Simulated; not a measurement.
Entries from a set of simulations; values are calculated unless marked as measured.

BeCoCl6: relaxing a made-up structure. Symmetry: R-3, No. 148, trigonal system. Conventional cell: a = 5.682 Å, b = 5.682 Å, c = 15.015 Å, α = 90.00°, β = 90.00°, γ = 120.00°. Co has 6 Cl at 2.23 Å nearest. Nearest to Cl lie 1 Co at 2.23 Å and 1 Be at 2.25 Å. Nearest to Be lie 6 Cl at 2.25 Å. Farther neighbours and most contacts between anions are not listed. The calculation used DFT, PBEsol, plane-wave PAW, files of the set soft_1, scalar-relativistic, ferromagnetic start, cell and ions relaxed at zero pressure; PAW set soft_1, with cutoff 420 eV, 5×5×5 k-mesh, Fermi-Dirac occupations, smearing width 0.05 eV, collinear spin, PAW set soft 1, starting moments 2 0 0 0 0 0 0 0 μB. The space group, relaxed is R-3, the conventional cell is a = 5.682, b = 5.682, c = 15.015 Å; α = 90.0°, β = 90.0°, γ = 120.0° and the volume per atom is 17.49 Å³ (guess 25.23). The total moment is 0.93 μB in the cell of 8 atoms. It took 1 run, 52 s in all on 4 threads of Arm Neoverse V1, shared host (the runs of this entry). BeCoCl6 relaxes to R-3 with a = 5.682, b = 5.682 and c = 15.015 Å. The guessed volume was 44 % too large. The run is spin-polarised, with a total moment of 0.93 μB a cell (absolute 0.98).

[Hosts, paths, dates, database ids (printed as entryN), source tags and the programs' standing remarks are cut or masked in the printed files.]
